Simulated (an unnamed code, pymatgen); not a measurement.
# From a powder pattern to the unit cell

Radiation: neutrons of λ = 1.494 Å. One phase. It contains Os and Rh.

Simulated with pymatgen: kinematic powder neutron diffraction, constant wavelength, bound coherent scattering lengths of natural elements, Lorentz factor 1/(sin² θ cos θ), nuclear scattering alone; no thermal factor. Listed are all lines between 5° and 120°.

| 2θ (°) | I |
| --- | --- |
| 28.112 | 8.2 |
| 40.177 | 100.0 |
| 49.753 | 3.9 |
| 58.122 | 26.9 |
| 65.786 | 7.6 |
| 73.012 | 77.9 |
| 86.776 | 32.3 |
| 93.539 | 6.4 |
| 100.352 | 58.7 |
| 107.318 | 4.9 |
| 114.560 | 19.3 |

Find the lattice, the cell and the symmetry.

Take 1/d² = (2 sin θ/λ)² for each line. The values are whole multiples N of one number, 0.105707 Å⁻², so the metric is cubic with N = h² + k² + l².

```
 2θ (°)  1/d² (Å⁻²)   N       hkl  a = d√N (Å)
 28.112     0.10571   1       100       3.0757
 40.177     0.21142   2       110       3.0757
 49.753     0.31712   3       111       3.0757
 58.122     0.42283   4       200       3.0757
 65.786     0.52853   5       210       3.0757
 73.012     0.63424   6       211       3.0757
 86.776     0.84565   8       220       3.0757
 93.539     0.95135   9  221, 300       3.0757
100.352     1.05706  10       310       3.0757
107.318     1.16277  11       311       3.0757
114.560     1.26848  12       222       3.0757
```

Cell: a = 3.0757 Å; volume 29.1 Å³.

In the true structure no condition holds for general hkl: the lattice is primitive. The space group sets no further condition on zones or rows. Absences alone leave P23, Pm-3, P432, P-43m and Pm-3m; intensities must choose among them.

The lines alone don't give the cell's content. In the model, 1 formula unit of OsRh fills the cell, 14.5 Å³ a site, density 16.73 g/cm³.

Structure used (OsRh, Pm-3m (no. 221)):

```
site  atom    x    y    z
  1a    Os    0    0    0
  1b    Rh  1/2  1/2  1/2
```

A made-up structure: cell and coordinates come from a PBE relaxation of a made-up starting structure.

Run times and hardware (OsRh), all on 4 threads of Arm Neoverse V1, shared host:

| program | run | level | atoms | k-mesh | cutoff | wall time |
| --- | --- | --- | --- | --- | --- | --- |
| pymatgen | neutron powder pattern | – | – | – | – | 1.3 s |
| unnamed code | cell relaxation | PBE | 2 | 9×9×9 | 420 eV | 5.1 s |

[Logs are printed without paths, hosts, clocks, repeated set-up lines and the standing remarks that a program may print on its own settings, such as how far it seeks lower states.]

[A formula made up here can match a known compound.]
